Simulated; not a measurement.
**Quasiparticle gap of GeSO (1T monolayer (Janus))**

Aim: the quasiparticle gap of GeSO (1T monolayer (Janus)), starting from LDA.

Method: LDA, then G0W0 on it, plane waves, PAW.

Report form: the programs' logs are mostly left out.

## (1) The structure

The cell holds 3 atoms: 1 Ge, 1 O and 1 S. Cell: a = 2.986 Å, b = 2.986 Å, c = 32.100 Å, α = 90.0°, β = 90.0°, γ = 120.0°. Vacuum lies along c.

The start is a generated structure, not a measured one. The Coulomb interaction is cut off across the vacuum.

## (2) Relaxation

Gaps follow bond lengths, so the structure is brought to rest first.

This step: DFT, LDA, plane waves, PAW; PAW set soft_1.

Input file input.yaml:

```yaml
crystal:
  lattice:
    - [2.985621, 0.0, 0.0]
    - [-1.4928105, 2.5856236321, 0.0]
    - [0.0, 0.0, 32.1]
  atoms:
    - { symbol: Ge, position: [0.0, 0.0, 0.5] }
    - { symbol: O, position: [0.3333333333, 0.6666666667, 0.5377935] }
    - { symbol: S, position: [0.6666666667, 0.3333333333, 0.4622065] }
  periodic: [true, true, false]
kpoints:
  mp_grid: { grid: [9, 9, 1] }
hamiltonian:
  xc: lda
  pseudopotentials: { kind: paw, paw: { folder: soft_1 }, xc_functional: pbe }
scf:
  occupations: { method: fermi_dirac, width: 0.02 }
relax:
  f_tol: 0.01
  max_steps: 100
  cell: {}
```

Launch:

```
$ dft run input.yaml --threads 4 --pin off --max-ram 17510MiB --backend cpu --events-out ev --progress --plain --runs-dir out
```

Wall time 12 s (4 threads of Arm Neoverse V1, shared host); peak memory 0.47 GiB.

The steps of the relaxation:

```csv
step,energy less that of the first step (eV),largest force component (eV/Å),volume (Å³)
1,0.0000,8.5876,247.80
2,-1.2178,1.2953,272.55
3,-1.2640,0.1346,269.21
4,-1.2645,0.0189,270.10
5,-1.2644,0.0008,270.53
6*,-1.2775,0.0052,270.53
7,-1.2774,0.0005,271.34
8*,-1.2778,0.0004,271.34
```

Relaxation steps marked * repeat the geometry before them on a plane-wave basis chosen anew for their cell, so energy and pressure can jump there.

The run keeps the 6 symmetry operations that it works with, so distortions that break them were not tested.

```csv
cell as run,before,after,change
a (Å),2.986,3.124,+4.6 %
b (Å),2.986,3.124,+4.6 %
```

The atoms that moved most (Å, along periodic axes as changes of fractional coordinates times the final cell, across vacuum about the mean position):

```csv
atom,dx,dy,dz,length
Ge1,0.000,0.000,0.172,0.172
O2,0.000,0.000,-0.135,0.135
S3,0.000,0.000,-0.037,0.037
```

Final coordinates:

```xyz
3
Lattice="3.1242 0.0000 0.0000 -1.5621 2.7057 0.0000 0.0000 0.0000 32.1000" Properties=species:S:1:pos:R:3
Ge    0.0000    0.0000   16.2220
O     0.0000    1.8038   17.1282
S     1.5621    0.9019   14.7997
```

## (3) Bands along the symmetry lines

The cheap functional maps the bands first; the places of the edges decide which points the dearer methods must see.

The cell differs from the one that the last finished run ended in (c 32.100 → 27.900 Å).

Input file input.yaml:

```yaml
crystal:
  lattice:
    - [3.1242280959, 0.0, 0.0]
    - [-1.5621140479, 2.7056608982, 0.0]
    - [0.0, 0.0, 27.9]
  atoms:
    - { symbol: Ge, position: [0.0, 0.0, 0.5092491062] }
    - { symbol: O, position: [0.3333333333, 0.6666666667, 0.5417298871] }
    - { symbol: S, position: [0.6666666667, 0.3333333333, 0.4582701129] }
  periodic: [true, true, false]
kpoints:
  mp_grid: { grid: [9, 9, 1] }
  band_path:
    path:
      - [0, 0, 0]
      - [0.5, 0, 0]
      - [0.3333333333333, 0.3333333333333, 0]
      - [0, 0, 0]
    npoints: 10
hamiltonian:
  xc: lda
  pseudopotentials: { kind: paw, paw: { folder: soft_1 }, xc_functional: pbe }
scf:
  occupations: { method: fermi_dirac, width: 0.02 }
  n_extra_bands: 5
output:
  eigenvalues: true
  forces: true
  stress: true
  write_density: true
  write_potential: true
  elf: true
  volumetric_format: npy
```

Run time: 4 s. Hardware: 4 threads; peak memory 0.46 GiB.

Numbers from this step:

```yaml
filled_bands: 13
gap: 0.4636 eV
valence_top_at: Γ
conduction_bottom_at: Γ
least_direct_gap: 0.4635 eV
cell_height: 27.9 Å
thickness_between_outer_atoms: 2.329 Å
ionisation_potential_top_face: 6.488 eV
electron_affinity_top_face: 6.025 eV
```

The gap is direct, at Γ.

The electronic bands at the labelled points (eV, zero at the top of the highest nominally filled band):

```csv
point,band 10,band 11,band 12,band 13,band 14,band 15,band 16,band 17
Γ,-3.71,-2.47,0.00,0.00,0.46,5.04,5.37,6.09
halfway,-4.42,-3.35,-2.10,-0.71,1.91,4.12,6.09,7.16
M,-5.04,-3.59,-2.01,-1.21,0.71,4.83,6.21,7.09
halfway,-5.78,-4.03,-2.24,-1.83,1.73,6.19,6.29,7.23
K,-5.77,-5.35,-2.40,-1.75,2.31,5.47,6.78,7.65
halfway,-5.02,-3.16,-2.27,-1.46,2.28,4.84,6.15,7.23
Γ,-3.71,-2.47,0.00,0.00,0.46,5.04,5.37,6.09
```

ELF in the ca plane at fractional y = 0.000, with atoms of Ge within 0.2 Å of it. It is the smooth field of the valence electrons, not physical close to the nuclei.

Values, 5 rows by 16 columns, each cell a mean:
```
0.00 0.00 0.00 0.00 0.01 0.10 0.30 0.24 0.24 0.06 0.00 0.00 0.00 0.00 0.00 0.00
0.00 0.00 0.00 0.00 0.11 0.54 0.67 0.34 0.38 0.24 0.02 0.00 0.00 0.00 0.00 0.00
0.00 0.00 0.00 0.01 0.18 0.72 0.75 0.28 0.45 0.37 0.04 0.00 0.00 0.00 0.00 0.00
0.00 0.00 0.00 0.00 0.06 0.39 0.57 0.35 0.33 0.16 0.01 0.00 0.00 0.00 0.00 0.00
0.00 0.00 0.00 0.00 0.01 0.04 0.23 0.25 0.21 0.05 0.00 0.00 0.00 0.00 0.00 0.00
```
Columns run along c (16.0 Å, from fractional 0.24 to 0.81 of the cell), rows up along a (3.1 Å). Atoms in or near the plane, at fractional coordinates: Ge at (0.51, 0.00).

Electrostatic potential energy in the ca plane at fractional y = 0.000, with atoms of Ge within 0.2 Å of it. With pseudopotentials it is smooth inside the atoms' cores, unlike the true potential.

Values in eV, 5 rows by 16 columns, each cell a mean:
```
  0   0   0   0  -1  -2  -8 -26 -20  -2   0   0   0   0   0   0
  0   0   0   0  -1  -3  -9 -14  -9  -1   0   0   0   0   0   0
  0   0   0   0  -1  -5 -12  -7  -5  -1   0   0   0   0   0   0
  0   0   0   0  -1  -3  -8 -19 -12  -1   0   0   0   0   0   0
  0   0   0   0  -1  -2  -9 -25 -21  -2   0   0   0   0   0   0
```
Columns run along c (16.0 Å, from fractional 0.24 to 0.81 of the cell; values clipped at the 3rd and 97th percentile), rows up along a (3.1 Å). Atoms in or near the plane, at fractional coordinates: Ge at (0.51, 0.00).

## (4) The quasiparticle correction

Now the one-shot GW correction: screening in the RPA, then the self-energy of the levels asked for. This step takes PAW set soft_1 files.

This step: G0W0 on LDA, plane waves, PAW; PAW set soft_1.

input.yaml, the sections that differ from step 3:

```yaml
kpoints:
  mp_grid: { grid: [6, 6, 1] }
scf:
  occupations: { method: fixed }
  convergence: { dr2_threshold: 1.0e-10 }
gw:
  n_empty_bands: 457
  ecut_chi: 90.0
  qp_bands: [v2, c2]
  qp_kpoints: band_edges
  screening: { model: contour_deformation }
# crystal, hamiltonian: as in step 3
# output: removed
```

Run time: 3.6 min. Hardware: 4 threads; peak memory 3.7 GiB; 14 min of CPU time.

Numbers from this step:

```yaml
bands_summed: 470
plane_waves_in_the_screening_matrix: 493
q_points_in_the_mesh: 36
g0w0_gap_on_the_mesh: 1.917 eV
k_of_the_valence_top: 0, 0, 0
k_of_the_conduction_bottom: 0, 0, 0
starting_gap_on_the_mesh: 0.4532 eV
z_at_the_valence_top: 0.6028
z_at_the_conduction_bottom: 0.6255
least_direct_g0w0_gap_on_the_computed_points: 1.917 eV
```

The gap on the mesh goes from 0.45 eV to 1.92 eV, a correction of +1.46 eV. The program marks an edge row as in doubt. Between the two edge states, bare exchange in place of the xc potential would open the gap by 6.47 eV, and correlation takes back 5.00 eV.

Limits: finite bands, cutoff and mesh; coarse mesh for a sheet; no spin-orbit coupling. v1 is the top filled band, c1 the lowest empty one. The levels before and after the correction (eV, zero at the valence-band top of each column):

```csv
,conduction bottom,valence top
Kohn-Sham,0.45,0.00
G0W0,1.92,0.00
```

```csv
,level,occupation,energy (eV)
Kohn-Sham,Γ v2-v1,2,0.000
Kohn-Sham,Γ c1,0,0.453
Kohn-Sham,Γ c2,0,5.033
G0W0,Γ v2-v1,2,0.000
G0W0,Γ c1,0,1.917
G0W0,Γ c2,0,5.744
```

How the two edges are built up, in eV (the quasiparticle level is the starting level plus Σx plus Σc less Vxc):

```csv
run,edge,start,Σx,Σc,Vxc,Z,QP
G0W0,valence top,-6.07,-19.17,1.83,-17.06,0.60,-6.36
G0W0,conduction bottom,-5.62,-11.05,-3.18,-15.40,0.63,-4.44
```

## (5) Spin-orbit coupling

The many-body steps leave out spin-orbit coupling, so its effect is taken from a two-component run, with twice the bands.

This step: DFT, LDA with spin-orbit coupling, plane waves, PAW; PAW set soft_1.

Input file input.yaml:

```yaml
crystal:
  lattice:
    - [3.1242280959, 0.0, 0.0]
    - [-1.5621140479, 2.7056608982, 0.0]
    - [0.0, 0.0, 27.9]
  atoms:
    - { symbol: Ge, position: [0.0, 0.0, 0.5092491062] }
    - { symbol: O, position: [0.3333333333, 0.6666666667, 0.5417298871] }
    - { symbol: S, position: [0.6666666667, 0.3333333333, 0.4582701129] }
  periodic: [true, true, false]
kpoints:
  mp_grid: { grid: [9, 9, 1] }
  band_path:
    path:
      - [0, 0, 0]
      - [0.5, 0, 0]
      - [0.3333333333333, 0.3333333333333, 0]
      - [0, 0, 0]
    npoints: 10
hamiltonian:
  xc: lda
  pseudopotentials: { kind: paw_fr, paw: { folder: soft_1 }, xc_functional: pbe }
scf:
  occupations: { method: fermi_dirac, width: 0.02 }
  n_extra_bands: 10
magnetization:
  noncollinear: true
  spin_orbit: true
output:
  eigenvalues: true
  forces: true
  stress: true
  write_density: true
  write_potential: true
  elf: true
  volumetric_format: npy
```

Wall time 23 s (4 threads); peak memory 1 GiB; 87 s of CPU time.

Numbers from this step:

```yaml
filled_bands: 26
gap: 0.4240 eV
valence_top_at: Γ
conduction_bottom_at: Γ
least_direct_gap: 0.4240 eV
cell_height: 27.9 Å
thickness_between_outer_atoms: 2.329 Å
ionisation_potential_top_face: 6.445 eV
electron_affinity_top_face: 6.021 eV
```

The gap stands −0.04 eV against LDA.

With spin-orbit coupling the LDA gap goes from 0.464 eV to 0.424 eV, a change of −0.040 eV, read at the same corners and edge points and on the mesh. Added to the G0W0 gap, 1.917 eV, it gives 1.877 eV.

## (6) Outcome

| Item | Value |
| --- | --- |
| LDA gap | 0.46 eV, direct |
| G0W0 gap on the mesh | 1.92 eV, from k = Γ to k = Γ |
| with the spin-orbit change | 1.88 eV |
| GW settings | 6×6×1 mesh, 457 empty bands, screening to 90 eV, PAW set soft_1 files |
| known limits | not at the basis limit; coarse mesh for a sheet |

The correction moves the gap on the mesh from 0.45 eV to 1.92 eV (+1.46 eV): the valence edge shifts by −0.29 eV and the conduction edge by +1.17 eV on the run's own scale; in a sheet such absolute shifts are far from their band limit. Z is 0.60 and 0.63 at the edges, low enough that weight is lost to satellites. The GW step took 3.6 min, about 55 times the 4 s of the LDA step. Bands and cutoff are finite, so the gap is not at the basis limit. The miss can reach some tenths of an eV and take either sign; the mesh is an error of its own. The mesh in the plane is coarse for a sheet; gap and any exciton binding can still move on denser ones. The program marks a band-edge row as in doubt, so the gap is less sure than its digits.

[Paths, hosts, dates, memory and timing lines, banners, echoed tables and standing remarks are left out of the program output.]

[Logs are printed without paths, hosts, clocks, repeated set-up lines and the standing remarks that a program may print on its own settings, such as how far it seeks lower states.]

[Runs of the session that timed out or met a known fault of the program may be left out.]

[Cells called generated may have been cut or substituted from an entry of the Crystallography Open Database or the Materials Project.]

[Hosts, paths, dates, database ids (printed as entryN), source tags and the programs' standing remarks are cut or masked in the printed files.]
